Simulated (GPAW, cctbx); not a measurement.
# (CdTe)3(HgTe)3: the scripts behind a bonding study

Short scripts, each with its output. The cell is a (CdTe)3(HgTe)3 superlattice along [001] of the zinc-blende type, started at the mean lattice constant and relaxed freely, with no substrate.

### 1. Build the all-electron density and subtract free atoms

```text
cell
1.0
     4.684783630    0.000000000    0.000000000
     0.000000000    4.684783630    0.000000000
     0.000000000    0.000000000   19.850378970
Hg Te Cd
3 6 3
Direct
0.500000000 0.500000000 0.332499310
0.000000000 0.000000000 0.500000000
0.500000000 0.500000000 0.667500690
0.500000000 0.000000000 0.916918730
0.000000000 0.500000000 0.083081270
0.500000000 0.000000000 0.248321060
0.000000000 0.500000000 0.416430580
0.500000000 0.000000000 0.583569420
0.000000000 0.500000000 0.751678940
0.000000000 0.000000000 0.834294300
0.500000000 0.500000000 0.000000000
0.000000000 0.000000000 0.165705700
```

```python
import numpy as np
from ase.io import read
from ase.units import Bohr
from gpaw import GPAW, PW, FermiDirac
from gpaw.calculator import GPAW as OldGPAW
from gpaw.mpi import serial_comm, world
from scipy.special import erfc
from scipy.spatial import cKDTree

atoms = read("cell.vasp")
atoms.calc = GPAW(mode=PW(450), xc="PBE", kpts={"size": (6, 6, 2), "gamma": True},
                 occupations=FermiDirac(0.1), maxiter=120, symmetry={"tolerance": 1e-5}, txt="scf.txt")
atoms.get_potential_energy()
rho = atoms.calc.get_all_electron_density(gridrefinement=2)
moments = atoms.get_magnetic_moments() if atoms.calc.get_number_of_spins() == 2 else np.zeros(len(atoms))
total = atoms.get_magnetic_moment() if moments.any() else 0.0
if world.rank == 0:
    free = OldGPAW(mode=PW(450), xc="PBE", txt=None, communicator=serial_comm)
    neutral = atoms.copy()
    neutral.set_initial_magnetic_moments(None)
    free.initialize(neutral)
    free.set_positions(neutral)
    drho = rho - free.get_all_electron_density(gridrefinement=2)
    # GPAW starts from confined atoms: exchange their smooth part for that of the datasets' free atoms
    h = np.stack(np.meshgrid(*[np.fft.fftfreq(n, 1 / n) for n in drho.shape], indexing="ij"), -1)
    gabs = np.linalg.norm(h @ atoms.cell.reciprocal(), axis=-1)
    tails = np.fft.fftn(free.get_pseudo_density(gridrefinement=2))
    g, form, v0 = np.linspace(0, gabs.max(), 1500), {}, 0
    for e in set(atoms.symbols):
        idx = atoms.symbols.search(e)
        d = free.setups[idx[0]].data
        r, w = d.rgd.r_g * Bohr, d.rgd.r_g**2 * d.rgd.dr_g
        j0 = np.sinc(2 * g[:, None] * r)
        smooth = sum(f * p**2 for f, p in zip(d.f_j, d.phit_jg)) + np.sqrt(4 * np.pi) * d.nct_g
        full = sum(f * p**2 for f, p in zip(d.f_j, d.phi_jg)) + np.sqrt(4 * np.pi) * d.nc_g
        phase = sum(np.exp(-2j * np.pi * h @ s) for s in atoms.get_scaled_positions()[idx])
        tails -= np.interp(gabs, g, j0 @ (smooth * w)) * phase * drho.size / atoms.get_volume()
        form[e] = j0 @ (full * w)
        v0 += 2 * np.pi / 3 * 14.3996 * (full * w * r**2).sum() * len(idx)  # V A^3
    tails *= 0.5 * erfc((gabs - 1.8) / 0.25)  # the tails differ at long wavelengths alone
    drho += np.fft.ifftn(tails).real  # crystal minus superposed spherical free atoms
    np.save("drho.npy", drho)
    dv = atoms.get_volume() / drho.size
    print("grid", drho.shape, " electrons %.3f" % (rho.sum() * dv), " moved by bonding %.3f e" % (abs(drho).sum() * dv / 2))
    pts = np.indices(drho.shape).reshape(3, -1).T / drho.shape @ atoms.cell
    shifts = (np.indices((3, 3, 3)).reshape(3, -1).T - 1) @ atoms.cell
    images = (atoms.positions[None] + shifts[:, None]).reshape(-1, 3)
    dist, idx = cKDTree(images).query(pts, k=4)
    out = drho.ravel()[dist[:, 0] > 0.5]
    print("deformation density beyond 0.5 A of the nuclei: max %.3f, min %.3f e/A^3" % (out.max(), out.min()))
    tie = dist < dist[:, :1] + 1e-4
    q = -np.bincount((idx % len(atoms))[tie], (drho.ravel()[:, None] / tie.sum(1, keepdims=True) * tie)[tie], len(atoms)) * dv
    print("atom        x       y       z   Voronoi charge  moment")
    for a, s, c, m in zip(atoms, atoms.get_scaled_positions(), q, moments):
        print("%-2s%-3d %7.4f %7.4f %7.4f %10.3f %10.2f" % (a.symbol, a.index + 1, *s, c, m))
    np.savez("free.npz", g=g, **form)
    print("mean inner potential of superposed free atoms %.3f V" % (v0 / atoms.get_volume()))
    print("total magnetic moment %.3f muB" % total)
```

```console
$ OMP_NUM_THREADS=1 mpirun -n 4 gpaw python run.py > gpaw.log
```

```text
grid (48, 48, 196)  electrons 696.000  moved by bonding 2.270 e
deformation density beyond 0.5 A of the nuclei: max 0.125, min -0.065 e/A^3
atom        x       y       z   Voronoi charge  moment
Hg1    0.5000  0.5000  0.3325      0.179       0.00
Hg2    0.0000  0.0000  0.5000      0.174       0.00
Hg3    0.5000  0.5000  0.6675      0.179       0.00
Te4    0.5000  0.0000  0.9169     -0.228       0.00
Te5    0.0000  0.5000  0.0831     -0.228       0.00
Te6    0.5000  0.0000  0.2483     -0.201       0.00
Te7    0.0000  0.5000  0.4164     -0.172       0.00
Te8    0.5000  0.0000  0.5836     -0.172       0.00
Te9    0.0000  0.5000  0.7517     -0.201       0.00
Cd10   0.0000  0.0000  0.8343      0.221       0.00
Cd11   0.5000  0.5000  0.0000      0.227       0.00
Cd12   0.0000  0.0000  0.1657      0.221       0.00
mean inner potential of superposed free atoms 13.747 V
total magnetic moment 0.000 muB
```

Time: 1.9 min on 4 cores of Arm Neoverse V1 (shared host), peak memory 1.5 GiB.

### 2. Fourier-transform the difference

```python
from cctbx import adptbx, crystal, miller, xray
from cctbx.eltbx import tiny_pse
import numpy as np

cs = crystal.symmetry(unit_cell=(4.6848, 4.6848, 19.8504, 90, 90, 90), space_group_symbol='Hall: P -4 -2')  # P-4m2
atoms = [  # label, site, U (iso, or U11 U22 U33 U12 U13 U23 in A^2), occupancy
    ("Hg1", (0.5, 0.5, 0.3325), 0.0000, 1),
    ("Hg2", (0, 0, 0.5), 0.0000, 1),
    ("Te1", (0.5, 0, 0.91692), 0.0000, 1),
    ("Te2", (0.5, 0, 0.24832), 0.0000, 1),
    ("Te3", (0, 0.5, 0.41643), 0.0000, 1),
    ("Cd1", (0, 0, 0.83429), 0.0000, 1),
    ("Cd2", (0.5, 0.5, 0), 0.0000, 1),
]
xs = xray.structure(crystal_symmetry=cs)
for label, site, u, occ in atoms:
    u = adptbx.u_cif_as_u_star(cs.unit_cell(), u) if isinstance(u, tuple) else u
    xs.add_scatterer(xray.scatterer(label, site=site, u=u, occupancy=occ))
xs.scattering_type_registry(table="wk1995")
drho = np.load("drho.npy")
T = np.array([[1, 0, 0], [0, 1, 0], [0, 0, 1]])  # conventional axes in terms of the primitive ones
dF = np.fft.ifftn(drho) * 435.66019  # electrons a conventional cell, indexed by primitive hkl
ms = miller.build_set(cs, anomalous_flag=False, d_min=0.9).sort("resolution")
iam = ms.structure_factors_from_scatterers(xs, algorithm="direct").f_calc()
p1 = xs.expand_to_p1()
z = np.array([tiny_pse.table(sc.scattering_type).atomic_number() for sc in p1.scatterers()])
x = np.array(p1.sites_frac())
free = np.load("free.npz")
print("static structure factors of the conventional cell: F in electrons, V (Mott-Bethe) in volts")
print("   h  k  l      d  |F| table  |F| free   |F| DFT   change   |V| free  |V| DFT  change %")
for h, d, table in list(zip(ms.indices(), ms.d_spacings().data(), iam.data()))[:16]:
    df = dF[tuple(np.rint(np.linalg.solve(T, h)).astype(int))]
    phase = np.exp(2j * np.pi * x @ h)
    f = sum(np.interp(1 / d, free["g"], free[sc.scattering_type]) * p for sc, p in zip(p1.scatterers(), phase))
    fz = (z * phase).sum()
    c = 14.3996 * d * d / (np.pi * cs.unit_cell().volume())
    v0, v1 = abs(fz - f) * c, abs(fz - f - df) * c
    print("%4d%3d%3d %7.4f %9.3f %9.3f %9.3f %8.3f %9.3f %8.3f %8s" % (h + (d, abs(table), abs(f), abs(f + df), abs(f + df) - abs(f), v0, v1, "%.1f" % (100 * (v1 / v0 - 1)) if v0 > 0.02 else "-")))
```

```console
$ python run.py
```

```text
static structure factors of the conventional cell: F in electrons, V (Mott-Bethe) in volts
   h  k  l      d  |F| table  |F| free   |F| DFT   change   |V| free  |V| DFT  change %
   0  0  1 19.8504    61.389    61.427    61.421   -0.006     0.371    0.395      6.5
   0  0  2  9.9252     0.402     0.402     0.404    0.002     0.000    0.002        -
   0  0  3  6.6168    29.362    29.307    29.298   -0.009     0.164    0.168      2.5
   0  0  4  4.9626     0.874     0.871     0.872    0.001     0.003    0.002        -
   1  0  0  4.6848    31.148    31.083    31.070   -0.013     0.212    0.215      1.4
   1  0  1  4.5595     0.224     0.224     0.223   -0.001     0.001    0.001        -
   1  0  2  4.2366    64.193    64.078    64.057   -0.021     0.458    0.463      1.1
   0  0  5  3.9701    61.569    61.466    61.466   -0.000     0.392    0.392      0.0
   1  0  3  3.8235   446.533   446.634   446.669    0.034     7.458    7.437     -0.3
   1  0  4  3.4066    56.474    56.429    56.450    0.021     0.356    0.351     -1.2
   1  1  0  3.3127    73.244    73.030    72.160   -0.870     0.119    0.018    -84.5
   0  0  6  3.3084    73.301    73.086    72.225   -0.861     0.116    0.017    -85.2
   1  1  1  3.2675    60.403    60.377    60.402    0.025     0.411    0.408     -0.7
   1  1  2  3.1423     0.463     0.463     0.463    0.000     0.002    0.002        -
   1  0  5  3.0288     1.051     1.051     1.052    0.001     0.005    0.005        -
   1  1  3  2.9622    31.795    31.804    31.805    0.001     0.233    0.233     -0.0
```

Time: 0.37 s on 1 core of Arm Neoverse V1 (shared host), peak memory 0.09 GiB.

[Outputs are excerpts: Python notices, other lines and further rows are left out; steps that failed or that the build refused (PBEsol, TPSS) are not shown.]

[Logs are printed without paths, hosts, clocks, repeated set-up lines and the standing remarks that a program may print on its own settings, such as how far it seeks lower states.]
